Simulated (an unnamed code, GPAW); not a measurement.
## Cutoff, mesh and smearing for N/W(100)

How do cutoff, mesh, smearing and the dipole layer change the work function of N/W(100)?

Method: unnamed-code plane waves; slab in vacuum with a dipole correction, relaxation, in the first sound run; inputs show where later runs differ, in GPAW 26.7.0 and the unnamed code.

### 1. The structure

The cell holds 6 atoms: 5 W and 1 N. Its edges and angles: a = 3.160 Å, b = 3.160 Å, c = 24.980 Å, α = 90.0°, β = 90.0°, γ = 90.0°. Vacuum lies along c.

Structure file:

```cif
data_structure
_symmetry_space_group_name_H-M 'P 1'
_symmetry_Int_Tables_number 1
_cell_length_a 3.1600
_cell_length_b 3.1600
_cell_length_c 24.9804
_cell_angle_alpha 90.000
_cell_angle_beta 90.000
_cell_angle_gamma 90.000
_cell_volume 249.44
loop_
_atom_site_label
_atom_site_type_symbol
_atom_site_fract_x
_atom_site_fract_y
_atom_site_fract_z
_atom_site_occupancy
W1 W 0.00000 0.00000 0.36028 1
W2 W 0.50000 0.50000 0.42353 1
W3 W 0.00000 0.00000 0.48678 1
W4 W 0.50000 0.50000 0.55003 1
W5 W 0.00000 0.00000 0.61328 1
N6 N 0.50000 0.50000 0.63972 1
```

### 2. Relaxation

Forces are removed first; all later runs use this geometry. The lowest 2 atoms are held at bulk positions and keep their forces.

input.yaml reads:

```yaml
crystal:
  lattice:
    - [3.16, 0.0, 0.0]
    - [0.0, 3.16, 0.0]
    - [0.0, 0.0, 24.9803786792]
  atoms:
    - { symbol: W, position: [0.0, 0.0, 0.360282769] }
    - { symbol: W, position: [0.5, 0.5, 0.4235324106] }
    - { symbol: W, position: [0.0, 0.0, 0.4867820523] }
    - { symbol: W, position: [0.5, 0.5, 0.5500316939] }
    - { symbol: W, position: [0.0, 0.0, 0.6132813356] }
    - { symbol: "N", position: [0.5, 0.5, 0.639717231] }
kpoints:
  mp_grid: { grid: [10, 10, 1] }
hamiltonian:
  xc: pbe
scf:
  occupations: { method: fermi_dirac, width: 0.1 }
efield:
  axis: 3
  dipole_correction: true
  ramp_width: 0.05
relax:
  f_tol: 0.02
  max_steps: 60
  constraints: [{ sites: [0, 1] }]
output:
  write_potential: true
  write_density: true
  volumetric_format: npy
```

The run is started by

```bash
> dft run input.yaml --threads 4 --pin off --max-ram 8192MiB --backend cpu --events-out ev --progress --plain --runs-dir out
```

Numbers of over 12 decimals in the logs are rounded to 6 here.

What it wrote:

```text
Engine: dft, x86_64-unknown-linux-gnu
Pseudopotentials: kind: paw
Pseudopotential: W, paw, valence charge 14, recommended cutoff 420 eV (normal), W.paw
Pseudopotential: N, paw, valence charge 5, recommended cutoff 420 eV (normal), N.paw
Functional definition: PBE
  parameter kappa = 0.804
  parameter beta = 0.066725
  exchange = pbe_x(kappa = kappa, mu = beta*pi^2/3)
  correlation = pbe_c(beta = beta)
Crystal: 6 atoms, lattice volume = 249.444 Å³
Basis set: ecut = 420 eV, 4915 PW (Γ), exchange–correlation on 48×48×360 points (8 copies of the dense FFT grid, shifted against one another)
Bands: 45, of which v1, the nominal top of the filled ones, is band 38 counted from 1 (37 counted from 0)
Symmetry: 8 space group operations
Space group: P4mm (ITA 99), of the structure as read, at distance tolerance 6.3e-5 Å
k-points: 21 of 100
Non-local potential: W, projectors of the file, l = 0: 3, l = 1: 2, l = 2: 2, l = 3: 1
Non-local potential: N, projectors of the file, l = 0: 2, l = 1: 2, l = 2: 1
PAW form: soft (Blöchl's): semilocal exchange-correlation on the pseudo side does not see the compensation charge
PAW one-centre angular grid: W, 590 points (default); XC on 64 Gauss nodes
PAW one-centre angular grid: N, 110 points (default); XC on 64 Gauss nodes
Initial density: superposition of atomic densities (neutral atoms: chi_scale 0, normalization atom), corrected by the library's trained network
Initial wavefunctions: pseudopotential atomic-orbital guess
Functional: x = pbe(κ = 0.804, μ = 0.219515), c = pbe(β = 0.066725)
SCF iter   1: F=—  HF=-52304.394849 eV  |F-HF|=—  |Δ(HF+E_count)|=         —  Δρ=6.10e-3  dr2=2.55e-1  ethr=1.77e-3  p=-0.003 e·Å  D=-2.22e-3 V/Å  ΔV_dip=0.06 eV  dr2_dipole=6.36e-2  V_vac-E_F(+/−)=4.35/4.29 eV  ⟨swp⟩=8.9  Hψ=4686  notcnv=0
efield: sawtooth ramp at fractional position 0.9750 (placed from the atoms, in the widest stretch of the axis that holds none; the zero of the levels goes with the place), width 0.0500; the density the first Hamiltonian is built on has a dipole p = -0.003 e·Å; the dipole correction subtracts the counter field D = -2.22e-3 V/Å, which shifts the + side's vacuum level by +0.06 eV against the − side's; the planar-averaged density in the ramp window peaks in size at 1.6e-5 e/Å³
preconditioner: auto → LDOS  [metal: Δε(μ)=0.025 eV  Ē_g=5.410 eV  σ=0.100 eV  W_gap=0.06  n_scr=52 (ndim 8)  ℏωp=13.9 eV  f_vac=0.586  D(μ)=4.31/eV (n_scr^D=14)  β→1.0]
SCF iter   2: F=—  HF=-52304.386949 eV  |F-HF|=—  |Δ(HF+E_count)|=   7.90e-3  Δρ=3.46e-3  dr2=1.03e-1  ethr=3.40e-4  p=-0.013 e·Å  D=-9.63e-3 V/Å  ΔV_dip=0.24 eV  dr2_dipole=4.53e-3  V_vac-E_F(+/−)=4.44/4.20 eV  ⟨swp⟩=2.2  Hψ=1578  notcnv=0
SCF iter   3: F=—  HF=-52304.378088 eV  |F-HF|=—  |Δ(HF+E_count)|=   8.86e-3  Δρ=9.97e-4  dr2=7.92e-3  ethr=1.37e-4  p=-0.008 e·Å  D=-6.01e-3 V/Å  ΔV_dip=0.15 eV  dr2_dipole=6.64e-5  V_vac-E_F(+/−)=4.36/4.21 eV  ⟨swp⟩=2.0  Hψ=1354  notcnv=0
SCF iter   4: F=—  HF=-52304.377806 eV  |F-HF|=—  |Δ(HF+E_count)|=   2.83e-4  Δρ=3.18e-4  dr2=3.22e-4  ethr=1.06e-5  p=-0.009 e·Å  D=-6.31e-3 V/Å  ΔV_dip=0.16 eV  dr2_dipole=2.58e-6  V_vac-E_F(+/−)=4.36/4.20 eV  ⟨swp⟩=2.3  Hψ=1299  notcnv=0
SCF iter   5: F=—  HF=-52304.377953 eV  |F-HF|=—  |Δ(HF+E_count)|=   1.47e-4  Δρ=1.27e-4  dr2=5.13e-5  ethr=4.29e-7  p=-0.009 e·Å  D=-6.43e-3 V/Å  ΔV_dip=0.16 eV  dr2_dipole=6.90e-6  V_vac-E_F(+/−)=4.36/4.20 eV  ⟨swp⟩=2.9  Hψ=1552  notcnv=0
SCF iter   6: F=-52304.378006 eV  HF=-52304.378001 eV  |F-HF|=5.38e-6  |Δ(HF+E_count)|=   4.76e-5  Δρ=5.48e-5  dr2=8.09e-6  ethr=1.33e-8  p=-0.009 e·Å  D=-6.31e-3 V/Å  ΔV_dip=0.16 eV  dr2_dipole=4.55e-8  V_vac-E_F(+/−)=4.35/4.20 eV  ⟨swp⟩=15.5  Hψ=11066  notcnv=0
SCF 1 converged in 6 iterations: F = -52304.378006 eV  dr2 = 8.09e-6
  greatest PAW one-centre occupation: 1.000 electrons in one spin orbital (limit 2), on the W atom at site 1 (counted from 0), in its partial waves of l = 0
relax step   1: F+E_penalty+E_count = -52304.37800607 eV  Δ(F+E_penalty+E_count) = +0.000e0 eV  max|allowed force component| = 2.214e0 eV/Å  Δτ_max = 0.0000 Å  (6 SCF iters, dr2 threshold 1.00e-5 eV, accepted)
Initial density: handed on by an earlier stage of this run
Initial wavefunctions: those handed on with the density
iter 1 solved again at ethr=1.09e-3 eV; its pass at ethr=3.10e-3 eV (dr2=8.15e-1 eV) is discarded
SCF iter   1: F=—  HF=-52304.636368 eV  |F-HF|=—  |Δ(HF+E_count)|=         —  Δρ=1.12e-2  dr2=7.79e-1  ethr=1.09e-3  p=-0.009 e·Å  D=-6.31e-3 V/Å  ΔV_dip=0.16 eV  dr2_dipole=2.74e-1  V_vac-E_F(+/−)=4.34/4.19 eV  ⟨swp⟩=1.8  Hψ=3910  notcnv=0
efield: sawtooth ramp at fractional position 0.9750 (handed on by an earlier solve), width 0.0500; the density the first Hamiltonian is built on has a dipole p = -0.009 e·Å; the dipole correction subtracts the counter field D = -6.31e-3 V/Å, which shifts the + side's vacuum level by +0.16 eV against the − side's; the planar-averaged density in the ramp window peaks in size at 2.4e-6 e/Å³
preconditioner: auto → LDOS  [metal: Δε(μ)=0.008 eV  Ē_g=5.432 eV  σ=0.100 eV  W_gap=0.02  n_scr=52 (ndim 8)  ℏωp=13.9 eV  f_vac=0.580  D(μ)=5.33/eV (n_scr^D=14)  β→1.0]
SCF iter   2: F=—  HF=-52304.602605 eV  |F-HF|=—  |Δ(HF+E_count)|=   3.38e-2  Δρ=6.11e-3  dr2=3.03e-1  ethr=1.04e-3  p=0.011 e·Å  D=7.93e-3 V/Å  ΔV_dip=-0.20 eV  dr2_dipole=4.70e-2  V_vac-E_F(+/−)=4.01/4.21 eV  ⟨swp⟩=2.7  Hψ=1544  notcnv=0
SCF iter   3: F=—  HF=-52304.579689 eV  |F-HF|=—  |Δ(HF+E_count)|=   2.29e-2  Δρ=2.05e-3  dr2=2.01e-2  ethr=4.03e-4  p=0.012 e·Å  D=8.93e-3 V/Å  ΔV_dip=-0.22 eV  dr2_dipole=2.76e-3  V_vac-E_F(+/−)=3.98/4.20 eV  ⟨swp⟩=2.0  Hψ=1492  notcnv=0
SCF iter   4: F=—  HF=-52304.576733 eV  |F-HF|=—  |Δ(HF+E_count)|=   2.96e-3  Δρ=6.41e-4  dr2=3.18e-3  ethr=2.69e-5  p=0.018 e·Å  D=1.27e-2 V/Å  ΔV_dip=-0.32 eV  dr2_dipole=5.38e-5  V_vac-E_F(+/−)=3.88/4.20 eV  ⟨swp⟩=3.0  Hψ=1698  notcnv=0
SCF iter   5: F=—  HF=-52304.576395 eV  |F-HF|=—  |Δ(HF+E_count)|=   3.38e-4  Δρ=2.68e-4  dr2=8.44e-4  ethr=4.23e-6  p=0.022 e·Å  D=1.58e-2 V/Å  ΔV_dip=-0.39 eV  dr2_dipole=3.65e-5  V_vac-E_F(+/−)=3.80/4.19 eV  ⟨swp⟩=2.4  Hψ=1329  notcnv=0
SCF iter   6: F=—  HF=-52304.576314 eV  |F-HF|=—  |Δ(HF+E_count)|=   8.09e-5  Δρ=1.08e-4  dr2=1.01e-4  ethr=1.13e-6  p=0.025 e·Å  D=1.82e-2 V/Å  ΔV_dip=-0.46 eV  dr2_dipole=1.45e-5  V_vac-E_F(+/−)=3.74/4.19 eV  ⟨swp⟩=2.3  Hψ=1337  notcnv=0
[...]
efield: sawtooth ramp at fractional position 0.9750 (handed on by an earlier solve), width 0.0500; the density the first Hamiltonian is built on has a dipole p = 0.026 e·Å; the dipole correction subtracts the counter field D = 1.88e-2 V/Å, which shifts the + side's vacuum level by -0.47 eV against the − side's; the planar-averaged density in the ramp window peaks in size at 3.3e-6 e/Å³
preconditioner: auto → LDOS  [metal: Δε(μ)=0.022 eV  Ē_g=5.459 eV  σ=0.100 eV  W_gap=0.06  n_scr=52 (ndim 8)  ℏωp=13.9 eV  f_vac=0.582  D(μ)=5.98/eV (n_scr^D=36)  β→1.0]
SCF iter   2: F=—  HF=-52304.633931 eV  |F-HF|=—  |Δ(HF+E_count)|=   2.38e-2  Δρ=2.74e-3  dr2=5.38e-2  ethr=7.42e-4  p=0.031 e·Å  D=2.23e-2 V/Å  ΔV_dip=-0.56 eV  dr2_dipole=8.11e-4  V_vac-E_F(+/−)=3.64/4.20 eV  ⟨swp⟩=2.0  Hψ=1620  notcnv=0
SCF iter   3: F=—  HF=-52304.628596 eV  |F-HF|=—  |Δ(HF+E_count)|=   5.34e-3  Δρ=8.95e-4  dr2=1.06e-2  ethr=7.17e-5  p=0.031 e·Å  D=2.26e-2 V/Å  ΔV_dip=-0.56 eV  dr2_dipole=4.76e-4  V_vac-E_F(+/−)=3.63/4.20 eV  ⟨swp⟩=3.0  Hψ=1823  notcnv=0
SCF iter   4: F=—  HF=-52304.627078 eV  |F-HF|=—  |Δ(HF+E_count)|=   1.52e-3  Δρ=2.46e-4  dr2=5.80e-4  ethr=1.42e-5  p=0.033 e·Å  D=2.39e-2 V/Å  ΔV_dip=-0.60 eV  dr2_dipole=1.58e-6  V_vac-E_F(+/−)=3.60/4.19 eV  ⟨swp⟩=2.1  Hψ=1391  notcnv=0
SCF iter   5: F=—  HF=-52304.627024 eV  |F-HF|=—  |Δ(HF+E_count)|=   5.36e-5  Δρ=1.26e-4  dr2=2.31e-4  ethr=7.74e-7  p=0.035 e·Å  D=2.52e-2 V/Å  ΔV_dip=-0.63 eV  dr2_dipole=1.55e-5  V_vac-E_F(+/−)=3.56/4.19 eV  ⟨swp⟩=2.3  Hψ=1403  notcnv=0
SCF iter   6: F=-52304.626995 eV  HF=-52304.627004 eV  |F-HF|=9.05e-6  |Δ(HF+E_count)|=   1.96e-5  Δρ=5.54e-5  dr2=1.40e-5  ethr=1.33e-7  p=0.036 e·Å  D=2.64e-2 V/Å  ΔV_dip=-0.66 eV  dr2_dipole=3.92e-7  V_vac-E_F(+/−)=3.53/4.19 eV  ⟨swp⟩=13.7  Hψ=10427  notcnv=0
SCF 3 converged in 6 iterations: F = -52304.626995 eV  dr2 = 1.40e-5
relax step   3: F+E_penalty+E_count = -52304.62699540 eV  Δ(F+E_penalty+E_count) = -5.070e-2 eV  max|allowed force component| = 3.658e-1 eV/Å  Δτ_max = 0.0721 Å  (6 SCF iters, dr2 threshold 1.00e-4 eV, accepted)
[...]
relax step   4: F+E_penalty+E_count = -52304.63436961 eV  Δ(F+E_penalty+E_count) = -7.374e-3 eV  max|allowed force component| = 3.907e-2 eV/Å  Δτ_max = 0.0195 Å  (5 SCF iters, dr2 threshold 9.42e-6 eV, accepted)
SCF iter   1: F=—  HF=-52304.634392 eV  |F-HF|=—  |Δ(HF+E_count)|=         —  Δρ=2.10e-4  dr2=4.34e-4  ethr=6.43e-6  p=0.036 e·Å  D=2.59e-2 V/Å  ΔV_dip=-0.65 eV  dr2_dipole=1.21e-4  V_vac-E_F(+/−)=3.55/4.19 eV  ⟨swp⟩=2.0  Hψ=1475  notcnv=0
efield: sawtooth ramp at fractional position 0.9750 (handed on by an earlier solve), width 0.0500; the density the first Hamiltonian is built on has a dipole p = 0.036 e·Å; the dipole correction subtracts the counter field D = 2.59e-2 V/Å, which shifts the + side's vacuum level by -0.65 eV against the − side's; the planar-averaged density in the ramp window peaks in size at 2.9e-6 e/Å³
preconditioner: auto → LDOS  [metal: Δε(μ)=0.008 eV  Ē_g=5.448 eV  σ=0.100 eV  W_gap=0.02  n_scr=52 (ndim 8)  ℏωp=13.9 eV  f_vac=0.582  D(μ)=5.69/eV (n_scr^D=28)  β→1.0]
SCF iter   2: F=—  HF=-52304.634363 eV  |F-HF|=—  |Δ(HF+E_count)|=   2.93e-5  Δρ=9.49e-5  dr2=6.50e-5  ethr=5.78e-7  p=0.035 e·Å  D=2.57e-2 V/Å  ΔV_dip=-0.64 eV  dr2_dipole=3.68e-6  V_vac-E_F(+/−)=3.55/4.19 eV  ⟨swp⟩=2.0  Hψ=1359  notcnv=0
SCF iter   3: F=—  HF=-52304.634431 eV  |F-HF|=—  |Δ(HF+E_count)|=   6.85e-5  Δρ=3.61e-5  dr2=1.11e-5  ethr=8.66e-8  p=0.035 e·Å  D=2.57e-2 V/Å  ΔV_dip=-0.64 eV  dr2_dipole=7.26e-7  V_vac-E_F(+/−)=3.55/4.19 eV  ⟨swp⟩=2.7  Hψ=1457  notcnv=0
SCF iter   4: F=—  HF=-52304.634430 eV  |F-HF|=—  |Δ(HF+E_count)|=   1.10e-6  Δρ=4.70e-6  dr2=1.68e-7  ethr=1.48e-8  p=0.035 e·Å  D=2.57e-2 V/Å  ΔV_dip=-0.64 eV  dr2_dipole=1.83e-8  V_vac-E_F(+/−)=3.55/4.19 eV  ⟨swp⟩=2.8  Hψ=1375  notcnv=0
SCF iter   5: F=-52304.634430 eV  HF=-52304.634430 eV  |F-HF|=1.62e-9  |Δ(HF+E_count)|=   4.65e-8  Δρ=2.22e-6  dr2=3.40e-8  ethr=1.33e-10  p=0.035 e·Å  D=2.57e-2 V/Å  ΔV_dip=-0.64 eV  dr2_dipole=9.73e-10  V_vac-E_F(+/−)=3.55/4.19 eV  ⟨swp⟩=12.7  Hψ=8181  notcnv=0
SCF 5 converged in 5 iterations: F = -52304.634430 eV  dr2 = 3.40e-8
relax step   5: F+E_penalty+E_count = -52304.63443003 eV  Δ(F+E_penalty+E_count) = -6.041e-5 eV  max|allowed force component| = 3.707e-3 eV/Å  Δτ_max = 0.0022 Å  (5 SCF iters, accepted)
NSCF: frozen V_eff on 21 k-points
the band table was solved once a step of the walk had ended and its energy, with any forces and stress, was formed, with the checks that follow a solve (4548 applications of the Hamiltonian). They found nothing against the state; the energy, forces and stress were not computed again (output.eigenvalues in the input reference)
WARN: The output density's exchange-correlation potential varies sharply where the density is thin. Do not read a vacuum level from v_tot or v_xc, or from such a field of the output density. On a cell that repeats whose density bears no net charge and no dipole along the vacuum's axis use v_es (v_loc + v_h of the components); under efield.dipole_correction with no amplitude use v_es + v_field, which holds any externa [...]
SCF converged after 5 iterations
Free energy (F): -52304.634430 eV
Harris-Foulkes:  -52304.634430 eV  (|F-HF|=1.62e-9)
Internal energy: -52304.449525 eV  (E = F + TS)
E sigma→0 (E₀):  -52304.541977 eV
Entropy (-TS):   -0.184905 eV (-30.818 meV/atom)
Fermi energy:    5.066860 eV
Dipole field:    D = 0.025622 V/Å  (p = 0.035320 e·Å, saw-weighted, corrected)
Work function:   Φ+ = 3.5536 eV   Φ− = 4.1936 eV
Levels:          The Fermi level and band energies are counted from a zero that moves with the ramp; work functions are not
--- Per-component energies (eV) ---
  E_band       = -1660.270123
  E_kinetic    = 2366.548856
  E_local      = -96427.393808  (includes V_loc(G=0)·N_el)
  E_nonlocal   = 50.763749
  E_hartree    = 47126.719297
  E_xc         = -1387.220437
  E_vxc        = -1260.334890  (∫ρ·V_xc dr)
  E_paw        = -42939.159087  (= ΣΔE_a)
  E_vpaw       = -643.386194  (= ΣTr[D̂ρ^β])
  E_aug_tail   = -0.000224  (compensation charges beyond the density's cutoff)
  E_efield     = 0.000452  (sawtooth field / dipole correction)
  E_vefield    = 0.069044  (∫n·V_field dr)
  E_ewald      = 38905.291677
  E_smearing   = -0.184905  (= −TS)
  E_closure    = -0.000000  (closes the sum)
  Σ components = -52304.634430   (vs F -52304.634430, Δ=0.00e0)
--- Forces (eV/Å), atoms counted from 1 ---
  atom   1  W      0.00000000     0.00000000     1.47146415
  atom   2  W     -0.00000000     0.00000000    -1.47025862
  atom   3  W      0.00000000    -0.00000000     0.00008004
  atom   4  W      0.00000000     0.00000000     0.00204119
  atom   5  W      0.00000000     0.00000000     0.00037995
  atom   6  N     -0.00000000     0.00000000    -0.00370702
  max |Σ_I F_I| component: 3.19e-7 eV/Å
--- Band table (eV; the first three rows and the last of 21) ---
  k-point 0: bands = [... 34 lower, 4.1282, 4.1613, 4.2146, 4.7687, 4.9703, 5.0655, 5.0655, 5.1599, ... 3 higher]
  k-point 1: bands = [... 34 lower, 3.8388, 4.3544, 4.4818, 4.8131, 4.8302, 5.1059, 5.4267, 5.5327, ... 3 higher]
  k-point 2: bands = [... 34 lower, 3.7181, 4.1676, 4.3025, 4.9119, 5.0432, 5.4885, 5.5175, 5.9493, ... 3 higher]
  k-point 20: bands = [... 34 lower, 4.2087, 4.2087, 5.9284, 6.9071, 7.0178, 7.1638, 7.1837, 7.1837, ... 3 higher]
--- Relaxed structure (5 steps of the walk, 5 accepted, 0 SCFs on fresh bases) ---
  F+E_penalty+E_count = -52304.63443003 eV   max|allowed force component| = 3.707e-3 eV/Å
  atoms:
    - { symbol: W, position: [0.0, 0.0, 0.360283] }
    - { symbol: W, position: [0.500000, 0.500000, 0.4235324106] }
    - { symbol: W, position: [1.742059739532721e-18, 0, 0.487916] }
    - { symbol: W, position: [0.500000, 0.500000, 0.550829] }
    - { symbol: W, position: [1.2788632634643477e-17, 0, 0.621608] }
    - { symbol: N, position: [0.500000, 0.500000, 0.635036] }
```

The job ended after 28 s (4 threads of Intel Xeon Platinum 8259CL at 2.50GHz (Skylake/Cascade Lake), shared host; peak memory 0.69 GiB; 1.8 min of CPU time).

This run has no spin polarisation although its electron count is odd.

Step by step:

| step | energy less that of the first step (eV) | largest force component (eV/Å) |
| --- | --- | --- |
| 1 | 0.0000 | 2.2143 |
| 2 | -0.1983 | 1.3788 |
| 3 | -0.2490 | 0.3658 |
| 4 | -0.2564 | 0.0391 |
| 5 | -0.2564 | 0.0037 |

Forces are held to the 8 operations that the run works with; a distortion that breaks them can't arise in this run.

The atoms that moved most (Å):

| atom | dx | dy | dz | length |
| --- | --- | --- | --- | --- |
| W5 | 0.000 | 0.000 | 0.208 | 0.208 |
| N6 | 0.000 | 0.000 | -0.117 | 0.117 |
| W3 | 0.000 | 0.000 | 0.028 | 0.028 |
| W4 | 0.000 | 0.000 | 0.020 | 0.020 |

Final coordinates:

```xyz
6
Lattice="3.1600 0.0000 0.0000 0.0000 3.1600 0.0000 0.0000 0.0000 24.9804" Properties=species:S:1:pos:R:3
W     0.0000    0.0000    9.0000
W     1.5800    1.5800   10.5800
W     0.0000    0.0000   12.1883
W     1.5800    1.5800   13.7599
W     0.0000    0.0000   15.5280
N     1.5800    1.5800   15.8634
```

Numbers from this step:

```
free energy             : -52304.6344 eV
smearing term TS        : 0.1849 eV
symmetry operations     : 8
upper work function     : 3.554 eV
lower work function     : 4.194 eV
dipole along the normal : 0.03532 e·Å
dipole field            : 0.02562 V/Å
vacuum level above      : 8.620 eV
vacuum level below      : 9.261 eV
```

The electrostatic potential energy of an electron (with the applied field's), less the Fermi level, planar mean oscillates, so the rows of the table below give means over windows of 1.53 Å about each position, cut where the curve ends. Its maxima inside the range that stand out by 2 % of the span (Å: eV): 9.9: -9.19, 11.4: -9.14, 12.9: -9.90, 14.6: -7.08. Its minima: 9.0: -14.8, 10.5: -15.3, 12.2: -15.4, 13.7: -15.5, 15.7: -22.6.

The electrostatic potential energy of an electron (with the applied field's), less the Fermi level, planar mean by z; means over each step:

| z (Å) | electrostatic potential energy of an electron (with the applied field's), less the Fermi level, planar mean (eV) |
| --- | --- |
| 0.77 | 4.13 |
| 2.29 | 4.19 |
| 3.82 | 4.19 |
| 5.35 | 4.17 |
| 6.88 | 3.56 |
| 8.41 | -7.12 |
| 9.95 | -12.2 |
| 11.47 | -12.3 |
| 13.00 | -12.7 |
| 14.53 | -11.3 |
| 16.06 | -12.9 |
| 17.59 | 2.96 |
| 19.12 | 3.54 |
| 20.65 | 3.55 |
| 22.18 | 3.55 |
| 23.71 | 3.56 |

The valence density, planar mean oscillates, so the rows of the table below give means over windows of 1.6 Å about each position, cut where the curve ends. Its maxima inside the range that stand out by 2 % of the span (Å: e/Å³): 9.0: 1.09, 10.5: 1.10, 12.2: 1.11, 13.7: 1.09, 15.7: 1.44. Its minima: 9.9: 0.603, 11.4: 0.552, 13.0: 0.604, 14.6: 0.465.

Table of valence density, planar mean by z; means over each step:

| z (Å) | valence density, planar mean (e/Å³) |
| --- | --- |
| 4.00 | 3.1e-5 |
| 5.60 | 0.00106 |
| 7.20 | 0.0357 |
| 8.80 | 0.764 |
| 10.40 | 0.882 |
| 12.00 | 0.878 |
| 13.60 | 0.871 |
| 15.20 | 0.978 |
| 16.80 | 0.282 |
| 18.40 | 0.00267 |
| 20.00 | 6.4e-5 |

The relaxation lowered the energy of the cell by 0.256 eV.

(Part 1 of 3 ends here.)

[Logs are printed without paths, hosts, clocks, repeated set-up lines and the standing remarks that a program may print on its own settings, such as how far it seeks lower states.]

[Hosts, paths, dates, database ids (printed as entryN), source tags and the programs' standing remarks are cut or masked in the printed files.]
